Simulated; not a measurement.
# Simulated STM of Pb(110) with every second atom of each close-packed row removed

Aim: Tersoff-Hamann images and vacuum spectra of Pb(110) with every second atom of each close-packed row removed.

Main program and level: unnamed code; plane-wave DFT, PBE, built-in PAW, in the first sound run; inputs show where later runs differ.

## (1) The structure

The cell holds 9 atoms: 9 Pb. Cell: a = 4.950 Å, b = 7.000 Å, c = 24.000 Å, α = 90.0°, β = 90.0°, γ = 90.0°. Vacuum lies along c.

## (2) Relaxing the slab

The structure is relaxed first, because levels and dipoles at a surface follow the positions of the outer atoms.

Contents of input.yaml:

```yaml
crystal:
  lattice:
    - [4.95, 0.0, 0.0]
    - [0.0, 7.0003571337, 0.0]
    - [0.0, 0.0, 24.0003571337]
  atoms:
    - { symbol: Pb, position: [0.0, 0.0, 0.3541613965] }
    - { symbol: Pb, position: [0.0, 0.5, 0.3541613965] }
    - { symbol: Pb, position: [0.5, 0.25, 0.4270806983] }
    - { symbol: Pb, position: [0.5, 0.75, 0.4270806983] }
    - { symbol: Pb, position: [0.0, 0.0, 0.5] }
    - { symbol: Pb, position: [0.0, 0.5, 0.5] }
    - { symbol: Pb, position: [0.5, 0.25, 0.5729193017] }
    - { symbol: Pb, position: [0.5, 0.75, 0.5729193017] }
    - { symbol: Pb, position: [0.0, 0.0, 0.6458386035] }
kpoints:
  mp_grid: { grid: [6, 4, 1] }
hamiltonian:
  xc: pbe
scf:
  occupations: { method: fermi_dirac, width: 0.1 }
  convergence: { dr2_threshold: 1.0e-08 }
efield:
  axis: 3
  dipole_correction: true
  ramp_position: 0.97
  ramp_width: 0.06
relax:
  f_tol: 0.015
  max_steps: 90
  constraints: [{ sites: [0, 1, 2, 3] }]
output:
  write_potential: true
  write_density: true
  volumetric_format: npy
```

Launch:

```bash
> dft run input.yaml --threads 4 --pin off --max-ram 6144MiB --backend cpu --events-out ev --progress --plain --runs-dir out
```

Numbers of over 12 decimals in the logs are rounded to 6 here.

Log:

```text
Engine: dft, x86_64-unknown-linux-gnu
Pseudopotentials: kind: paw
Pseudopotential: Pb, paw, valence charge 14, recommended cutoff 420 eV (normal), Pb.paw
Functional definition: PBE
  parameter kappa = 0.804
  parameter beta = 0.066725
  exchange = pbe_x(kappa = kappa, mu = beta*pi^2/3)
  correlation = pbe_c(beta = beta)
Crystal: 9 atoms, lattice volume = 831.655 Å³
Basis set: ecut = 420 eV, 16259 PW (Γ), exchange–correlation on 72×96×324 points (8 copies of the dense FFT grid, shifted against one another)
Bands: 76, of which v1, the nominal top of the filled ones, is band 63 counted from 1 (62 counted from 0)
Symmetry: 4 space group operations
Space group: Pmm2 (ITA 25), of the structure as read, at distance tolerance 9.4e-5 Å
k-points: 12 of 24
Non-local potential: Pb, projectors of the file, l = 0: 2, l = 1: 2, l = 2: 2, l = 3: 2
PAW form: soft (Blöchl's): semilocal exchange-correlation on the pseudo side does not see the compensation charge
PAW one-centre angular grid: Pb, 590 points (default); XC on 64 Gauss nodes
Initial density: superposition of atomic densities (neutral atoms: chi_scale 0, normalization atom), corrected by the library's trained network
Initial wavefunctions: pseudopotential atomic-orbital guess
Functional: x = pbe(κ = 0.804, μ = 0.219515), c = pbe(β = 0.066725)
SCF iter   1: F=—  HF=-107156.037396 eV  |F-HF|=—  |Δ(HF+E_count)|=         —  Δρ=1.36e-3  dr2=2.55e-1  ethr=1.77e-3  p=0.012 e·Å  D=2.65e-3 V/Å  ΔV_dip=-0.06 eV  dr2_dipole=9.47e-2  V_vac-E_F(+/−)=3.52/3.58 eV  ⟨swp⟩=8.7  Hψ=3912  notcnv=0  defer=1
efield: sawtooth ramp at fractional position 0.9700 (set: `efield.ramp_position`, or a place that a band, a saddle search or an elastic batch's reference lends), width 0.0600; the density the first Hamiltonian is built on has a dipole p = 0.012 e·Å; the dipole correction subtracts the counter field D = 2.65e-3 V/Å, which shifts the + side's vacuum level by -0.06 eV against the − side's; the planar-averaged density in the ramp window peaks in size at 1.5e-5 e/Å³
preconditioner: auto → LDOS  [metal: Δε(μ)=0.035 eV  Ē_g=15.476 eV  σ=0.100 eV  W_gap=0.09  n_scr=112 (ndim 8)  ℏωp=14.5 eV  f_vac=0.589  D(μ)=5.38/eV (n_scr^D=18)  β→1.0]
SCF iter   2: F=—  HF=-107156.028896 eV  |F-HF|=—  |Δ(HF+E_count)|=   8.50e-3  Δρ=5.54e-4  dr2=1.08e-2  ethr=2.03e-4  p=-0.011 e·Å  D=-2.49e-3 V/Å  ΔV_dip=0.06 eV  dr2_dipole=6.13e-4  V_vac-E_F(+/−)=3.64/3.58 eV  ⟨swp⟩=2.2  Hψ=1193  notcnv=0  defer=3
SCF iter   3: F=—  HF=-107156.028698 eV  |F-HF|=—  |Δ(HF+E_count)|=   1.98e-4  Δρ=3.15e-4  dr2=2.12e-3  ethr=8.54e-6  p=-0.007 e·Å  D=-1.63e-3 V/Å  ΔV_dip=0.04 eV  dr2_dipole=1.74e-4  V_vac-E_F(+/−)=3.63/3.59 eV  ⟨swp⟩=2.2  Hψ=1691  notcnv=0  defer=3
SCF iter   4: F=—  HF=-107156.028370 eV  |F-HF|=—  |Δ(HF+E_count)|=   3.28e-4  Δρ=5.44e-5  dr2=1.13e-4  ethr=1.68e-6  p=-0.007 e·Å  D=-1.56e-3 V/Å  ΔV_dip=0.04 eV  dr2_dipole=2.59e-5  V_vac-E_F(+/−)=3.63/3.59 eV  ⟨swp⟩=2.0  Hψ=1423  notcnv=0  defer=3
SCF iter   5: F=—  HF=-107156.028378 eV  |F-HF|=—  |Δ(HF+E_count)|=   7.63e-6  Δρ=2.20e-5  dr2=9.84e-6  ethr=9.01e-8  p=-0.007 e·Å  D=-1.46e-3 V/Å  ΔV_dip=0.04 eV  dr2_dipole=8.09e-7  V_vac-E_F(+/−)=3.63/3.60 eV  ⟨swp⟩=2.5  Hψ=1420  notcnv=0  defer=3
SCF iter   6: F=—  HF=-107156.028663 eV  |F-HF|=—  |Δ(HF+E_count)|=   2.84e-4  Δρ=8.31e-6  dr2=1.30e-6  ethr=7.81e-9  p=-0.007 e·Å  D=-1.42e-3 V/Å  ΔV_dip=0.03 eV  dr2_dipole=1.61e-7  V_vac-E_F(+/−)=3.63/3.60 eV  ⟨swp⟩=2.2  Hψ=1697  notcnv=0  defer=3
SCF iter   7: F=—  HF=-107156.028663 eV  |F-HF|=—  |Δ(HF+E_count)|=   3.03e-7  Δρ=2.13e-6  dr2=5.88e-8  ethr=1.03e-9  p=-0.006 e·Å  D=-1.41e-3 V/Å  ΔV_dip=0.03 eV  dr2_dipole=1.36e-13  V_vac-E_F(+/−)=3.63/3.60 eV  ⟨swp⟩=2.0  Hψ=1674  notcnv=0  defer=3
SCF iter   8: F=-107156.028663 eV  HF=-107156.028663 eV  |F-HF|=1.10e-8  |Δ(HF+E_count)|=   7.86e-8  Δρ=7.44e-7  dr2=6.91e-9  ethr=7.94e-12  p=-0.006 e·Å  D=-1.41e-3 V/Å  ΔV_dip=0.03 eV  dr2_dipole=1.88e-10  V_vac-E_F(+/−)=3.63/3.60 eV  ⟨swp⟩=10.6  Hψ=6820  notcnv=0
SCF 1 converged in 8 iterations: F = -107156.028663 eV  dr2 = 6.91e-9
  greatest PAW one-centre occupation: 0.979 electrons in one spin orbital (limit 2), on the Pb atom at site 8 (counted from 0), in its partial waves of l = 2
relax step   1: F+E_penalty+E_count = -107156.02866296 eV  Δ(F+E_penalty+E_count) = +0.000e0 eV  max|allowed force component| = 7.283e-1 eV/Å  Δτ_max = 0.0000 Å  (8 SCF iters, accepted)
Initial density: handed on by an earlier stage of this run
Initial wavefunctions: those handed on with the density
iter 1 solved again at ethr=1.99e-5 eV; its pass at ethr=3.10e-3 eV (dr2=2.51e-2 eV) is discarded
SCF iter   1: F=—  HF=-107156.136330 eV  |F-HF|=—  |Δ(HF+E_count)|=         —  Δρ=9.70e-4  dr2=2.54e-2  ethr=1.99e-5  p=-0.006 e·Å  D=-1.41e-3 V/Å  ΔV_dip=0.03 eV  dr2_dipole=7.59e-3  V_vac-E_F(+/−)=3.64/3.60 eV  ⟨swp⟩=1.8  Hψ=3387  notcnv=0  defer=2
efield: sawtooth ramp at fractional position 0.9700 (set: `efield.ramp_position`, or a place that a band, a saddle search or an elastic batch's reference lends), width 0.0600; the density the first Hamiltonian is built on has a dipole p = -0.006 e·Å; the dipole correction subtracts the counter field D = -1.41e-3 V/Å, which shifts the + side's vacuum level by +0.03 eV against the − side's; the planar-averaged density in the ramp window peaks in size at 6.4e-7 e/Å³
preconditioner: auto → LDOS  [metal: Δε(μ)=0.076 eV  Ē_g=15.521 eV  σ=0.100 eV  W_gap=0.19  n_scr=112 (ndim 8)  ℏωp=14.5 eV  f_vac=0.594  D(μ)=5.24/eV (n_scr^D=18)  β→1.0]
SCF iter   2: F=—  HF=-107156.134244 eV  |F-HF|=—  |Δ(HF+E_count)|=   2.09e-3  Δρ=2.70e-4  dr2=2.33e-3  ethr=1.99e-5  p=-0.020 e·Å  D=-4.36e-3 V/Å  ΔV_dip=0.10 eV  dr2_dipole=1.73e-4  V_vac-E_F(+/−)=3.70/3.59 eV  ⟨swp⟩=2.0  Hψ=1082  notcnv=0  defer=2
SCF iter   3: F=—  HF=-107156.134151 eV  |F-HF|=—  |Δ(HF+E_count)|=   9.25e-5  Δρ=9.83e-5  dr2=1.46e-4  ethr=1.85e-6  p=-0.019 e·Å  D=-4.17e-3 V/Å  ΔV_dip=0.10 eV  dr2_dipole=3.87e-6  V_vac-E_F(+/−)=3.69/3.59 eV  ⟨swp⟩=2.1  Hψ=1573  notcnv=0  defer=2
SCF iter   4: F=—  HF=-107156.134150 eV  |F-HF|=—  |Δ(HF+E_count)|=   1.15e-6  Δρ=3.98e-5  dr2=2.43e-5  ethr=1.16e-7  p=-0.019 e·Å  D=-4.18e-3 V/Å  ΔV_dip=0.10 eV  dr2_dipole=7.00e-7  V_vac-E_F(+/−)=3.69/3.59 eV  ⟨swp⟩=2.0  Hψ=1644  notcnv=0  defer=2
SCF iter   5: F=—  HF=-107156.134133 eV  |F-HF|=—  |Δ(HF+E_count)|=   1.74e-5  Δρ=1.20e-5  dr2=2.09e-6  ethr=1.93e-8  p=-0.019 e·Å  D=-4.18e-3 V/Å  ΔV_dip=0.10 eV  dr2_dipole=2.46e-9  V_vac-E_F(+/−)=3.69/3.59 eV  ⟨swp⟩=2.0  Hψ=1628  notcnv=0  defer=2
[...]
SCF iter   3: F=—  HF=-107156.143128 eV  |F-HF|=—  |Δ(HF+E_count)|=   7.45e-5  Δρ=5.43e-5  dr2=4.51e-5  ethr=7.62e-7  p=-0.026 e·Å  D=-5.55e-3 V/Å  ΔV_dip=0.13 eV  dr2_dipole=1.73e-6  V_vac-E_F(+/−)=3.73/3.59 eV  ⟨swp⟩=2.2  Hψ=1293  notcnv=0  defer=3
SCF iter   4: F=—  HF=-107156.143125 eV  |F-HF|=—  |Δ(HF+E_count)|=   2.61e-6  Δρ=3.14e-5  dr2=1.50e-5  ethr=3.58e-8  p=-0.025 e·Å  D=-5.52e-3 V/Å  ΔV_dip=0.13 eV  dr2_dipole=4.71e-8  V_vac-E_F(+/−)=3.72/3.59 eV  ⟨swp⟩=2.0  Hψ=1684  notcnv=0  defer=3
SCF iter   5: F=—  HF=-107156.143122 eV  |F-HF|=—  |Δ(HF+E_count)|=   2.52e-6  Δρ=6.33e-6  dr2=5.91e-7  ethr=1.19e-8  p=-0.025 e·Å  D=-5.51e-3 V/Å  ΔV_dip=0.13 eV  dr2_dipole=5.53e-9  V_vac-E_F(+/−)=3.72/3.59 eV  ⟨swp⟩=2.1  Hψ=1599  notcnv=0  defer=3
SCF iter   6: F=—  HF=-107156.143421 eV  |F-HF|=—  |Δ(HF+E_count)|=   2.98e-4  Δρ=2.69e-6  dr2=1.23e-7  ethr=4.69e-10  p=-0.025 e·Å  D=-5.50e-3 V/Å  ΔV_dip=0.13 eV  dr2_dipole=8.49e-9  V_vac-E_F(+/−)=3.72/3.59 eV  ⟨swp⟩=2.2  Hψ=1630  notcnv=0  defer=3
SCF iter   7: F=-107156.143421 eV  HF=-107156.143421 eV  |F-HF|=1.91e-8  |Δ(HF+E_count)|=   4.29e-8  Δρ=6.17e-7  dr2=4.38e-9  ethr=7.94e-12  p=-0.025 e·Å  D=-5.50e-3 V/Å  ΔV_dip=0.13 eV  dr2_dipole=3.83e-11  V_vac-E_F(+/−)=3.72/3.59 eV  ⟨swp⟩=8.3  Hψ=7386  notcnv=0
SCF 3 converged in 7 iterations: F = -107156.143421 eV  dr2 = 4.38e-9
relax step   3: F+E_penalty+E_count = -107156.14342092 eV  Δ(F+E_penalty+E_count) = -8.991e-3 eV  max|allowed force component| = 7.264e-2 eV/Å  Δτ_max = 0.0841 Å  (7 SCF iters, accepted)
SCF iter   1: F=—  HF=-107156.143975 eV  |F-HF|=—  |Δ(HF+E_count)|=         —  Δρ=1.08e-4  dr2=1.88e-4  ethr=2.43e-6  p=-0.025 e·Å  D=-5.50e-3 V/Å  ΔV_dip=0.13 eV  dr2_dipole=4.51e-5  V_vac-E_F(+/−)=3.72/3.59 eV  ⟨swp⟩=3.2  Hψ=2236  notcnv=0  defer=3
efield: sawtooth ramp at fractional position 0.9700 (set: `efield.ramp_position`, or a place that a band, a saddle search or an elastic batch's reference lends), width 0.0600; the density the first Hamiltonian is built on has a dipole p = -0.025 e·Å; the dipole correction subtracts the counter field D = -5.50e-3 V/Å, which shifts the + side's vacuum level by +0.13 eV against the − side's; the planar-averaged density in the ramp window peaks in size at 6.0e-7 e/Å³
preconditioner: auto → LDOS  [metal: Δε(μ)=0.079 eV  Ē_g=15.525 eV  σ=0.100 eV  W_gap=0.19  n_scr=112 (ndim 8)  ℏωp=14.5 eV  f_vac=0.596  D(μ)=5.22/eV (n_scr^D=18)  β→1.0]
SCF iter   2: F=—  HF=-107156.143945 eV  |F-HF|=—  |Δ(HF+E_count)|=   3.03e-5  Δρ=2.59e-5  dr2=1.85e-5  ethr=1.49e-7  p=-0.024 e·Å  D=-5.23e-3 V/Å  ΔV_dip=0.13 eV  dr2_dipole=1.07e-6  V_vac-E_F(+/−)=3.72/3.59 eV  ⟨swp⟩=2.0  Hψ=1411  notcnv=0  defer=3
SCF iter   3: F=—  HF=-107156.143933 eV  |F-HF|=—  |Δ(HF+E_count)|=   1.15e-5  Δρ=1.40e-5  dr2=2.79e-6  ethr=1.47e-8  p=-0.024 e·Å  D=-5.22e-3 V/Å  ΔV_dip=0.13 eV  dr2_dipole=2.03e-8  V_vac-E_F(+/−)=3.72/3.59 eV  ⟨swp⟩=2.0  Hψ=1604  notcnv=0  defer=3
SCF iter   4: F=—  HF=-107156.144226 eV  |F-HF|=—  |Δ(HF+E_count)|=   2.92e-4  Δρ=4.52e-6  dr2=3.71e-7  ethr=2.22e-9  p=-0.024 e·Å  D=-5.22e-3 V/Å  ΔV_dip=0.13 eV  dr2_dipole=5.19e-8  V_vac-E_F(+/−)=3.72/3.59 eV  ⟨swp⟩=2.0  Hψ=1636  notcnv=0  defer=3
SCF iter   5: F=—  HF=-107156.144226 eV  |F-HF|=—  |Δ(HF+E_count)|=   5.79e-8  Δρ=1.44e-6  dr2=3.47e-8  ethr=2.94e-10  p=-0.024 e·Å  D=-5.21e-3 V/Å  ΔV_dip=0.13 eV  dr2_dipole=2.64e-9  V_vac-E_F(+/−)=3.72/3.59 eV  ⟨swp⟩=2.0  Hψ=1599  notcnv=0  defer=3
SCF iter   6: F=-107156.144226 eV  HF=-107156.144226 eV  |F-HF|=6.75e-9  |Δ(HF+E_count)|=   1.86e-8  Δρ=4.48e-7  dr2=3.24e-9  ethr=7.94e-12  p=-0.024 e·Å  D=-5.21e-3 V/Å  ΔV_dip=0.13 eV  dr2_dipole=2.50e-10  V_vac-E_F(+/−)=3.72/3.59 eV  ⟨swp⟩=9.8  Hψ=6539  notcnv=0
SCF 4 converged in 6 iterations: F = -107156.144226 eV  dr2 = 3.24e-9
relax step   4: F+E_penalty+E_count = -107156.14422565 eV  Δ(F+E_penalty+E_count) = -8.047e-4 eV  max|allowed force component| = 4.212e-3 eV/Å  Δτ_max = 0.0197 Å  (6 SCF iters, accepted)
NSCF: frozen V_eff on 12 k-points
the band table was solved once a step of the walk had ended and its energy, with any forces and stress, was formed, with the checks that follow a solve (4248 applications of the Hamiltonian). They found nothing against the state; the energy, forces and stress were not computed again (output.eigenvalues in the input reference)
WARN: The output density's exchange-correlation potential varies sharply where the density is thin. Do not read a vacuum level from v_tot or v_xc, or from such a field of the output density. On a cell that repeats whose density bears no net charge and no dipole along the vacuum's axis use v_es (v_loc + v_h of the components); under efield.dipole_correction with no amplitude use v_es + v_field, which holds any externa [...]
SCF converged after 6 iterations
Free energy (F): -107156.144226 eV
Harris-Foulkes:  -107156.144226 eV  (|F-HF|=6.75e-9)
Internal energy: -107155.972716 eV  (E = F + TS)
E sigma→0 (E₀):  -107156.058471 eV
Entropy (-TS):   -0.171509 eV (-19.057 meV/atom)
Fermi energy:    1.133945 eV
Dipole field:    D = -0.005199 V/Å  (p = -0.023895 e·Å, saw-weighted, corrected)
Work function:   Φ+ = 3.7172 eV   Φ− = 3.5924 eV
Levels:          The Fermi level and band energies are counted from a zero that moves with the ramp; work functions are not
--- Per-component energies (eV) ---
  E_band       = -1559.538304
  E_kinetic    = 2593.853839
  E_local      = -84088.098827  (includes V_loc(G=0)·N_el)
  E_nonlocal   = 3145.674736
  E_hartree    = 40494.086467
  E_xc         = -1981.788375
  E_vxc        = -1185.251372  (∫ρ·V_xc dr)
  E_paw        = -93650.557981  (= ΣΔE_a)
  E_vpaw       = -3013.625432  (= ΣTr[D̂ρ^β])
  E_aug_tail   = 0.000435  (compensation charges beyond the density's cutoff)
  E_efield     = 0.000062  (sawtooth field / dipole correction)
  E_vefield    = -0.266308  (∫n·V_field dr)
  E_ewald      = 26330.856929
  E_smearing   = -0.171509  (= −TS)
  E_closure    = 0.000000  (closes the sum)
  Σ components = -107156.144226   (vs F -107156.144226, Δ=0.00e0)
--- Forces (eV/Å), atoms counted from 1 ---
  atom   1  Pb     0.00000000     0.00000000     0.18250826
  atom   2  Pb     0.00000000     0.00000000     0.31894757
  atom   3  Pb     0.00000000    -0.01096667    -0.24986358
  atom   4  Pb     0.00000000     0.01096667    -0.24986358
  atom   5  Pb     0.00000000     0.00000000     0.00062470
  atom   6  Pb     0.00000000    -0.00000000    -0.00247227
  atom   7  Pb     0.00000000    -0.00421210     0.00160446
  atom   8  Pb     0.00000000     0.00421210     0.00160446
  atom   9  Pb     0.00000000    -0.00000000    -0.00309664
  max |Σ_I F_I| component: 6.61e-6 eV/Å
--- Band table (eV; the first three rows and the last of 12) ---
  k-point 0: bands = [... 59 lower, -0.0529, -0.0141, 0.4839, 1.3205, 1.6418, 1.8578, 2.1093, 2.2091, ... 9 higher]
  k-point 1: bands = [... 59 lower, 0.0703, 0.5322, 0.6798, 1.0605, 1.5070, 1.7572, 1.9979, 2.3263, ... 9 higher]
  k-point 2: bands = [... 59 lower, 0.2106, 0.4436, 0.5041, 0.8754, 1.2522, 1.5508, 1.7813, 2.3116, ... 9 higher]
  k-point 11: bands = [... 59 lower, 0.2287, 0.2956, 0.3069, 0.4404, 1.3732, 1.6376, 1.8802, 2.0468, ... 9 higher]
--- Relaxed structure (4 steps of the walk, 4 accepted, 0 SCFs on fresh bases) ---
  F+E_penalty+E_count = -107156.14422565 eV   max|allowed force component| = 4.212e-3 eV/Å
  atoms:
    - { symbol: Pb, position: [0.0, 0.0, 0.3541613965] }
    - { symbol: Pb, position: [0.0, 0.500000, 0.3541613965] }
    - { symbol: Pb, position: [0.5, 0.250000, 0.4270806983] }
    - { symbol: Pb, position: [0.5, 0.750000, 0.4270806983] }
    - { symbol: Pb, position: [0.0, 0, 0.499922] }
    - { symbol: Pb, position: [0.0, 0.500000, 0.500038] }
    - { symbol: Pb, position: [0.5, 0.247106, 0.574834] }
    - { symbol: Pb, position: [0.5, 0.752894, 0.574834] }
    - { symbol: Pb, position: [0.0, -1.9923355332919214e-18, 0.635370] }
```

It took 19 s on 4 threads of AMD EPYC 9R45, shared host; peak memory 1.7 GiB.

Step by step:

| step | energy less that of the first step (eV) | largest force component (eV/Å) |
| --- | --- | --- |
| 1 | 0.0000 | 0.7283 |
| 2 | -0.1058 | 0.2163 |
| 3 | -0.1148 | 0.0726 |
| 4 | -0.1156 | 0.0042 |

Forces are held to the 4 operations that the run works with; a distortion that breaks them can't arise in this run.

The atoms that moved most (Å):

| atom | dx | dy | dz | length |
| --- | --- | --- | --- | --- |
| Pb9 | 0.000 | 0.000 | -0.251 | 0.251 |
| Pb7 | 0.000 | -0.020 | 0.046 | 0.050 |
| Pb8 | 0.000 | 0.020 | 0.046 | 0.050 |

The relaxed structure:

```cif
data_structure
_symmetry_space_group_name_H-M 'P 1'
_symmetry_Int_Tables_number 1
_cell_length_a 4.9500
_cell_length_b 7.0004
_cell_length_c 24.0004
_cell_angle_alpha 90.000
_cell_angle_beta 90.000
_cell_angle_gamma 90.000
_cell_volume 831.65
loop_
_atom_site_label
_atom_site_type_symbol
_atom_site_fract_x
_atom_site_fract_y
_atom_site_fract_z
_atom_site_occupancy
Pb1 Pb 0.00000 0.00000 0.35416 1
Pb2 Pb 0.00000 0.50000 0.35416 1
Pb3 Pb 0.50000 0.25000 0.42708 1
Pb4 Pb 0.50000 0.75000 0.42708 1
Pb5 Pb 0.00000 0.00000 0.49992 1
Pb6 Pb 0.00000 0.50000 0.50004 1
Pb7 Pb 0.50000 0.24711 0.57483 1
Pb8 Pb 0.50000 0.75289 0.57483 1
Pb9 Pb 0.00000 0.00000 0.63537 1
```

This step gave:

* energy at zero smearing: -107156.0585 eV
* work function, upper face: 3.717 eV
* work function, lower face: 3.592 eV
* dipole along the normal: -0.02389 e·Å
* step between the vacuum levels: 0.1248 eV

The relaxation took 4 steps and lowered the energy by 0.12 eV; the largest force on the free atoms ends at 0.0042 eV/Å.

The work function of the upper face is 3.72 eV.

[end of part 1 of 3]

[Logs are printed without paths, hosts, clocks, repeated set-up lines and the standing remarks that a program may print on its own settings, such as how far it seeks lower states.]

[Hosts, paths, dates, database ids (printed as entryN), source tags and the programs' standing remarks are cut or masked in the printed files.]
